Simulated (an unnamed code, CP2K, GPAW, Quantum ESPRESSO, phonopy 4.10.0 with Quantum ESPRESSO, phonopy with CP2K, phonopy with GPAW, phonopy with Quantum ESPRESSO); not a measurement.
# SiBi (Fm-3m once relaxed): modes at Γ in several programs

Is this structure of SiBi (Fm-3m once relaxed) stable at the zone centre, and do the programs agree?

Program: Quantum ESPRESSO 7.5. Level of theory: DFT LDA, scalar-relativistic, plane waves, JTH PAW pseudopotentials (first level). Results are calculated unless marked as measured.

The structure was built from a prototype and need not be the compound's stable phase.

## 1. Set-up

It takes space group R-3m (No. 166, trigonal). Conventional cell: a = 4.135 Å, b = 4.135 Å, c = 10.293 Å, α = 90.00°, β = 90.00°, γ = 120.00°. Nearest to Si lie 6 Bi at 2.94 Å. Bi has 6 Si at 2.94 Å nearest. Farther neighbours are not listed.

## 2. A first look

A cheap run with smearing and empty bands tells whether the crystal has a gap, which sets the smearing width and the k meshes later on.

This step: DFT LDA, scalar-relativistic, plane waves, PAW; PAW set soft_1 (unnamed code).

The input, input.yaml:

```yaml
crystal:
  lattice:
    - [2.06735, 1.19358, 3.43091]
    - [-2.06735, 1.19358, 3.43091]
    - [0.0, -2.38717, 3.43091]
  atoms:
    - { symbol: Si, position: [0.0, 0.0, 0.0] }
    - { symbol: Bi, position: [0.5, 0.5, 0.5] }
kpoints:
  mp_grid: { grid: [6, 6, 6] }
hamiltonian:
  xc: lda
  pseudopotentials: { kind: paw, paw: { folder: soft_1 }, xc_functional: pbe }
scf:
  occupations: { method: gaussian, width: 0.1 }
output:
  forces: true
  stress: true
  eigenvalues: true
```

Launch:

```bash
$ dft run input.yaml --threads 4 --pin off --max-ram 9216MiB --backend cpu --events-out ev --progress --plain --runs-dir out
```

Numbers of over 12 decimals in the logs are rounded to 6 here.

Log:

```text
Engine: dft, aarch64-unknown-linux-gnu
Pseudopotentials: kind: paw
Pseudopotential: Si, paw, valence charge 4, recommended cutoff 420 eV (normal), soft_1/Si.paw
Pseudopotential: Bi, paw, valence charge 15, recommended cutoff 420 eV (normal), soft_1/Bi.paw
Functional definition: SPW92
  exchange = slater_x
  correlation = pw_c
Crystal: 2 atoms, lattice volume = 50.796 Å³
Basis set: ecut = 420 eV, 959 PW (Γ)
Bands: 14, of which v1, the nominal top of the filled ones, is band 10 counted from 1 (9 counted from 0)
Symmetry: 12 space group operations
Space group: R-3m (ITA 166), of the structure as read, at distance tolerance 3.7e-5 Å
k-points: 32 of 216
Non-local potential: Si, projectors of the file, l = 0: 2, l = 1: 2, l = 2: 1
Non-local potential: Bi, projectors of the file, l = 0: 2, l = 1: 2, l = 2: 2, l = 3: 1
PAW form: soft (Blöchl's): semilocal exchange-correlation on the pseudo side does not see the compensation charge
[...]
E_ewald      = -1513.364985
  E_core_change = 0.079510  (= ΣΔE_core)
  E_smearing   = -0.003344  (= −TS)
  E_closure    = 0.000000  (closes the sum)
  Σ components = -12695.707357   (vs F -12695.707357, Δ=0.00e0)
--- Forces (eV/Å), atoms counted from 1 ---
  atom   1  Si     0.00000000     0.00000000    -0.00000000
  atom   2  Bi    -0.00000000    -0.00000000     0.00000000
  max |Σ_I F_I| component: 3.33e-29 eV/Å
--- Stress (GPa, compression-positive) ---
       -3.617206      -0.000000      -0.000000
       -0.000000      -3.617206       0.000001
       -0.000000       0.000001      -4.732132
  P = ⅓ Tr σ = -3.9888 GPa (-39.888 kbar)
--- Band table (eV; the first three rows and the last of 32) ---
  k-point 0: bands = [... 6 lower, 6.2399, 8.5628, 8.7746, 8.7746, 14.0159, 14.0159, 14.0879, 14.7404]
  k-point 1: bands = [... 6 lower, 4.6814, 8.6350, 8.8039, 9.5102, 12.6781, 12.6882, 12.9153, 14.9818]
  k-point 2: bands = [... 6 lower, 2.3671, 8.8974, 9.0246, 10.0202, 10.9538, 10.9891, 11.4884, 16.5350]
  k-point 31: bands = [... 6 lower, 1.0085, 9.5335, 9.5335, 10.0769, 10.0769, 10.5612, 10.7864, 18.6333]
[key lines of the parts left out:]
SCF converged after 6 iterations
Free energy (F): -12695.707357 eV
Fermi energy:    9.236689 eV
```

It took 0.52 s on 4 threads of Arm Neoverse V1, shared host; peak memory 0.29 GiB.

Numbers from this step:

- pressure: -3.989 GPa
- volume per atom: 25.40 Å³
- gap on the k-mesh: 0 eV

No gap opens on this mesh, so smearing is kept; the start stands at -4.0 GPa.

## 3. The level's own cell, Quantum ESPRESSO LDA

A level has its own equilibrium cell, which is sought here; levels that aren't relaxed below take the first one's cell. Plane waves with JTH PAW potentials: the basis doesn't move with the atoms and converges with the cutoff.

This step: DFT LDA, scalar-relativistic, plane waves, JTH PAW pseudopotentials (Quantum ESPRESSO 7.5).

The input, relax.py:

```python
import os
import numpy as np
from ase.io import read, write
from ase.calculators.espresso import Espresso, EspressoProfile
from ase.constraints import FixSymmetry
from ase.optimize import BFGS
from ase.filters import FrechetCellFilter

def calculator(label):
    return Espresso(profile=EspressoProfile(command='mpirun -n 4 pw.x -nk 4', pseudo_dir=os.path.abspath('pseudo')), directory=label,
                    pseudopotentials={'Si': 'Si.upf', 'Bi': 'Bi.upf'}, kpts=(12, 12, 12),
                    input_data=dict(ecutwfc=54.0, ecutrho=270.0, occupations='smearing', smearing='fd', degauss=0.00735, conv_thr=1e-10,
                                    mixing_beta=0.7, electron_maxstep=200, tprnfor=True, tstress=True))

atoms = read('POSCAR')
atoms.set_constraint(FixSymmetry(atoms, symprec=1e-3))
atoms.calc = calculator('relax')
opt = BFGS(FrechetCellFilter(atoms), trajectory='relax.traj')
if not opt.run(fmax=0.002, steps=80):
    raise RuntimeError('relaxation not converged')
print('cell', atoms.cell.cellpar().round(4), 'volume per atom', round(atoms.get_volume() / len(atoms), 4))
```

The input, POSCAR:

```
Si Bi
 1.0000000000000000
     2.0673499999999998    1.1935800000000001    3.4309099999999999
    -2.0673499999999998    1.1935800000000001    3.4309099999999999
     0.0000000000000000   -2.3871699999999998    3.4309099999999999
 Si  Bi 
   1   1
Direct
  0.0000000000000000 -0.0000000000000000 -0.0000000000000000
  0.5000000000000000  0.5000000000000000  0.4999999999999999
```

Launch:

```bash
$ python relax.py
```

Log:

```text
[clock times left out]
Step          Energy          fmax
BFGS:    0   -12628.419820        0.686332
BFGS:    1   -12628.433818        0.559342
BFGS:    2   -12628.454333        0.068586
BFGS:    3   -12628.455063        0.040751
BFGS:    4   -12628.455108        0.039595
BFGS:    5   -12628.455581        0.009411
BFGS:    6   -12628.455522        0.000416
cell [ 4.0693  4.0693  4.0693 59.9981 59.9981 59.9981] volume per atom 23.8233
```

Step by step:

| step | energy less that of the first step (eV) | volume (Å³) |
| --- | --- | --- |
| 1 | 0.0000 | 50.80 |
| 2 | -0.0140 | 50.12 |
| 3 | -0.0345 | 47.43 |
| 4 | -0.0352 | 47.65 |
| 5 | -0.0353 | 47.65 |
| 6 | -0.0358 | 47.68 |
| 7 | -0.0357 | 47.65 |

| cell as run | before | after | change |
| --- | --- | --- | --- |
| a (Å) | 4.180 | 4.069 | -2.6 % |
| b (Å) | 4.180 | 4.069 | -2.6 % |
| c (Å) | 4.180 | 4.069 | -2.6 % |
| α (°) | 59.29 | 60.00 | +1.2 % |
| β (°) | 59.29 | 60.00 | +1.2 % |
| γ (°) | 59.29 | 60.00 | +1.2 % |
| volume (Å³/atom) | 25.40 | 23.82 | -6.2 % |

The relaxed structure:

```xyz
2
Lattice="2.0346 1.1747 3.3226 -2.0346 1.1747 3.3226 0.0000 -2.3494 3.3226" Properties=species:S:1:pos:R:3 pbc="T T T"
Si    0.0000    0.0000    0.0000
Bi    0.0000    0.0000    4.9839
```

Worked out from the results:

```yaml
volume_per_atom: 23.82 Å³
```

The symmetry went from R-3m to Fm-3m, so the modes below belong to that structure, in the cell as given. The cutoff is raised for this step, since the stress converges more slowly than the forces and a low one would shrink the cell.

## 4. Displaced cells, Quantum ESPRESSO LDA (own cell)

At the zone centre all cells move alike, so single atoms of the unit cell are moved, by 0.02 Å along the few directions that symmetry leaves unlike.

The input, forces.py:

```python
import os
import numpy as np
from ase.io import read, write
from ase.calculators.espresso import Espresso, EspressoProfile
from glob import glob

def calculator(label):
    return Espresso(profile=EspressoProfile(command='mpirun -n 4 pw.x -nk 4', pseudo_dir=os.path.abspath('pseudo')), directory=label,
                    pseudopotentials={'Si': 'Si.upf', 'Bi': 'Bi.upf'}, kpts=(12, 12, 12),
                    input_data=dict(ecutwfc=40.0, ecutrho=200.0, occupations='smearing', smearing='fd', degauss=0.00735, conv_thr=1e-10,
                                    mixing_beta=0.7, electron_maxstep=200, tprnfor=True, tstress=False))

forces = []
for name in sorted(glob('POSCAR-*')):
    atoms = read(name, format='vasp')
    atoms.calc = calculator(name.replace('POSCAR', 'disp'))
    forces.append(atoms.get_forces())
    print(name, 'energy', round(atoms.get_potential_energy(), 6), 'eV  largest force', round(float(abs(forces[-1]).max()), 5), 'eV/A', flush=True)
np.save('forces.npy', np.array(forces))
```

The input, POSCAR:

```
Si Bi
 1.0000000000000000
     2.0346307729933661    1.1746946244892154    3.3225381391988402
    -2.0346307729933653    1.1746946244892158    3.3225381391988398
     0.0000000000000000   -2.3493892489784334    3.3225381391988407
 Si  Bi 
   1   1
Direct
  0.0000000000000000 -0.0000000000000000 -0.0000000000000000
  0.4999999999999998  0.5000000000000001  0.4999999999999999
```

The input, displace.py:

```python
import phonopy
from phonopy.interface.calculator import read_crystal_structure, write_supercells_with_displacements

cell, info = read_crystal_structure('POSCAR', interface_mode='vasp')
ph = phonopy.Phonopy(cell, supercell_matrix=[1, 1, 1], primitive_matrix='P')
ph.generate_displacements(distance=0.02)
write_supercells_with_displacements('vasp', ph.supercell, ph.supercells_with_displacements)
ph.save('phonopy_disp.yaml')
print(len(ph.supercells_with_displacements), 'displaced supercells of', len(ph.supercell), 'atoms')
```

Launch:

```bash
$ python displace.py
$ python forces.py
```

Log:

```text
POSCAR-001 energy -12628.429786 eV  largest force 0.02843 eV/A
POSCAR-002 energy -12628.429786 eV  largest force 0.02836 eV/A
```

The largest force component is 0.028 eV/Å. The forces are taken at 40 Ry, well under the cutoff of the relaxation, so they carry a larger basis error.

## 5. Force constants by phonopy, Quantum ESPRESSO LDA (own cell)

Forces over shifts give the constants, symmetry fills in the rest, and the drift of the forces is removed so that the acoustic modes vanish at Γ.

The input, phonons.py:

```python
import numpy as np
import phonopy

ph = phonopy.load('phonopy_disp.yaml', produce_fc=False, is_nac=False)
f = np.load('forces.npy')
ph.forces = f - f.mean(axis=1, keepdims=True)
ph.produce_force_constants()
ph.symmetrize_force_constants()
ph.run_qpoints([[0, 0, 0]])
print('THz', np.round(ph.qpoints.frequencies[0], 3))
ph.set_irreps([0, 0, 0], degeneracy_tolerance=0.05)
ph.show_irreps()
```

Launch:

```bash
$ python phonons.py
```

Log:

```text
THz [-0.    -0.     0.     4.143  4.143  4.143]

-------------------------------
  Irreducible representations
-------------------------------
q-point: [0. 0. 0.]
Point group: m-3m
Point group at q-point: m-3m

Original rotation matrices:

     1         2         3         4         5         6
 --------  --------  --------  --------  --------  --------
  1  0  0  -1  0  0   0 -1  0   0  1  0   0  0  1   0  0 -1
  0  1  0   0 -1  0   0  0 -1   0  0  1  -1 -1 -1   1  1  1
  0  0  1   0  0 -1   1  1  1  -1 -1 -1   1  0  0  -1  0  0

     7         8         9        10        11        12
 --------  --------  --------  --------  --------  --------
  1  1  1  -1 -1 -1  -1 -1 -1   1  1  1  -1  0  0   1  0  0
 -1  0  0   1  0  0   0  0  1   0  0 -1   1  1  1  -1 -1 -1
  0 -1  0   0  1  0   0  1  0   0 -1  0   0  0 -1   0  0  1

    13        14        15        16        17        18
 --------  --------  --------  --------  --------  --------
  0  1  0   0 -1  0   0  0 -1   0  0  1   1  0  0  -1  0  0
  1  0  0  -1  0  0   0 -1  0   0  1  0  -1 -1 -1   1  1  1
 -1 -1 -1   1  1  1  -1  0  0   1  0  0   0  1  0   0 -1  0

    19        20        21        22        23        24
 --------  --------  --------  --------  --------  --------
  0 -1  0   0  1  0   0  0  1   0  0 -1   1  1  1  -1 -1 -1
 -1  0  0   1  0  0   0  1  0   0 -1  0   0  0 -1   0  0  1
  0  0 -1   0  0  1  -1 -1 -1   1  1  1  -1  0  0   1  0  0

    25        26        27        28        29        30
 --------  --------  --------  --------  --------  --------
 -1 -1 -1   1  1  1  -1  0  0   1  0  0   0  1  0   0 -1  0
  1  0  0  -1  0  0   0 -1  0   0  1  0   0  0  1   0  0 -1
  0  0  1   0  0 -1   1  1  1  -1 -1 -1   1  0  0  -1  0  0

    31        32        33        34        35        36
 --------  --------  --------  --------  --------  --------
  0  0 -1   0  0  1   1  0  0  -1  0  0   0 -1  0   0  1  0
[...]
37        38        39        40        41        42
 --------  --------  --------  --------  --------  --------
[...]
43        44        45        46        47        48
 --------  --------  --------  --------  --------  --------
[...]
Transformation matrix:

 0.000 -0.500 -0.500
 0.500  0.500 -0.000
 0.500  0.000  0.500

Rotation matrices after transformation matrix:

     E         i        C4        S4       C4^2       sgh
 --------  --------  --------  --------  --------  --------
[...]
C4        S4       C4^2       sgh       C2        sgd
 --------  --------  --------  --------  --------  --------
[...]
C4^2       sgh       C2        sgd       C3        S6
 --------  --------  --------  --------  --------  --------
[...]
C2        sgd       C3        S6        C4        S4
 --------  --------  --------  --------  --------  --------
[...]
C3        S6        C2        sgd       C3        S6
 --------  --------  --------  --------  --------  --------
[...]
C4        S4        C3        S6        C4        S4
 --------  --------  --------  --------  --------  --------
[...]
0  1  0   0 -1  0   0  0  1   0  0 -1   0  0  1   0  0 -1
  1  0  0  -1  0  0   1  0  0  -1  0  0   0 -1  0   0  1  0

    C3        S6        C2        sgd       C3        S6
 --------  --------  --------  --------  --------  --------
  0 -1  0   0  1  0  -1  0  0   1  0  0   0 -1  0   0  1  0
  0  0  1   0  0 -1   0  0  1   0  0 -1   0  0 -1   0  0  1
 -1  0  0   1  0  0   0  1  0   0 -1  0   1  0  0  -1  0  0

    C2        sgd       C3        S6        C4        S4
 --------  --------  --------  --------  --------  --------
 -1  0  0   1  0  0   0  1  0   0 -1  0   1  0  0  -1  0  0
  0  0 -1   0  0  1   0  0 -1   0  0  1   0  0 -1   0  0  1
  0 -1  0   0  1  0  -1  0  0   1  0  0   0  1  0   0 -1  0

Character table:

  1 (  -0.000): T1u
    ( 3,   0.0) ( 3, 180.0) ( 1,   0.0) ( 1, 180.0) ( 1, 180.0) ( 1,   0.0)
    ( 1,   0.0) ( 1, 180.0) ( 1, 180.0) ( 1,   0.0) ( 1, 180.0) ( 1,   0.0)
    ( 1, 180.0) ( 1,   0.0) ( 1, 180.0) ( 1,   0.0) ( 0,   0.0) ( 0,   0.0)
    ( 1, 180.0) ( 1,   0.0) ( 0,   0.0) ( 0,   0.0) ( 1,   0.0) ( 1, 180.0)
    ( 0,   0.0) ( 0,   0.0) ( 1, 180.0) ( 1,   0.0) ( 0,   0.0) ( 0,   0.0)
    ( 1,   0.0) ( 1, 180.0) ( 0,   0.0) ( 0,   0.0) ( 1,   0.0) ( 1, 180.0)
    ( 0,   0.0) ( 0,   0.0) ( 1, 180.0) ( 1,   0.0) ( 0,   0.0) ( 0,   0.0)
    ( 1, 180.0) ( 1,   0.0) ( 0,   0.0) ( 0,   0.0) ( 1,   0.0) ( 1, 180.0)

  4 (   4.143): T1u
    ( 3,   0.0) ( 3, 180.0) ( 1,   0.0) ( 1, 180.0) ( 1, 180.0) ( 1,   0.0)
    ( 1,   0.0) ( 1, 180.0) ( 1, 180.0) ( 1,   0.0) ( 1, 180.0) ( 1,   0.0)
    ( 1, 180.0) ( 1,   0.0) ( 1, 180.0) ( 1,   0.0) ( 0,   0.0) ( 0,   0.0)
    ( 1, 180.0) ( 1,   0.0) ( 0,   0.0) ( 0,   0.0) ( 1,   0.0) ( 1, 180.0)
    ( 0,   0.0) ( 0,   0.0) ( 1, 180.0) ( 1,   0.0) ( 0,   0.0) ( 0,   0.0)
    ( 1,   0.0) ( 1, 180.0) ( 0,   0.0) ( 0,   0.0) ( 1,   0.0) ( 1, 180.0)
    ( 0,   0.0) ( 0,   0.0) ( 1, 180.0) ( 1,   0.0) ( 0,   0.0) ( 0,   0.0)
    ( 1, 180.0) ( 1,   0.0) ( 0,   0.0) ( 0,   0.0) ( 1,   0.0) ( 1, 180.0)
```

Numbers from this step:

```
highest optical zone-centre mode (no LO-TO term) : 138.2 cm⁻¹
lowest optical zone-centre mode                  : 138.2 cm⁻¹
```

No LO-TO term; unit eigenvectors of the mass-weighted matrix. The modes at Γ (shares of kinetic energy by element, %):

| mode | frequency (cm⁻¹) | symmetry | Si % | Bi % |
| --- | --- | --- | --- | --- |
| 1 | 0.0 | T1u | 12 | 88 |
| 2 | 0.0 | T1u | 12 | 88 |
| 3 | 0.0 | T1u | 12 | 88 |
| 4 | 138.2 | T1u | 88 | 12 |
| 5 | 138.2 | T1u | 88 | 12 |
| 6 | 138.2 | T1u | 88 | 12 |

Displacements in mode 4 (138.2 cm⁻¹), the largest set to 1:
```
Si1  0.00  0.00  1.00
Bi2  0.00  0.00 -0.13
```

The lowest optical mode at Γ lies at 138 cm⁻¹.

## 6. Displaced cells, GPAW LDA

Plane waves don't move with the atoms and converge with the cutoff; the PAW setups add fixed atomic parts.

This step: DFT LDA, scalar-relativistic, plane waves, GPAW PAW setups (GPAW 26.7.0).

The input, forces.py:

```python
import os
import numpy as np
from ase.io import read, write
from gpaw import GPAW, PW, FermiDirac
from glob import glob
from ase.parallel import parprint, world

def calculator(label):
    return GPAW(mode=PW(600), xc='LDA', kpts={'size': (12, 12, 12), 'gamma': True}, occupations=FermiDirac(0.1),
                convergence={'forces': 1e-4, 'density': 1e-7}, maxiter=200, txt=label + '.txt')

forces = []
for name in sorted(glob('POSCAR-*')):
    atoms = read(name, format='vasp')
    atoms.calc = calculator(name.replace('POSCAR', 'disp'))
    forces.append(atoms.get_forces())
    parprint(name, 'energy', round(atoms.get_potential_energy(), 6), 'eV  largest force', round(float(abs(forces[-1]).max()), 5), 'eV/A', flush=True)
if world.rank == 0:
    np.save('forces.npy', np.array(forces))
```

POSCAR is that of step 4.

displace.py is that of step 4.

Launch:

```bash
$ python displace.py
$ mpirun -n 4 gpaw python forces.py
```

Log:

```text
POSCAR-001 energy -10.616155 eV  largest force 0.02736 eV/A
POSCAR-002 energy -10.616155 eV  largest force 0.02736 eV/A
```

Numbers from this step:

```yaml
net_force_left_over_by_displaced_cell: 0, 0 eV/Å
```

The largest force component is 0.027 eV/Å.

(Part 1 of 2 ends here.)

[Host names and launcher messages were left out of these logs when they were recorded.]

[Logs are printed without paths, hosts, clocks, repeated set-up lines and the standing remarks that a program may print on its own settings, such as how far it seeks lower states.]

[Hosts, paths, dates, database ids (printed as entryN), source tags and the programs' standing remarks are cut or masked in the printed files.]
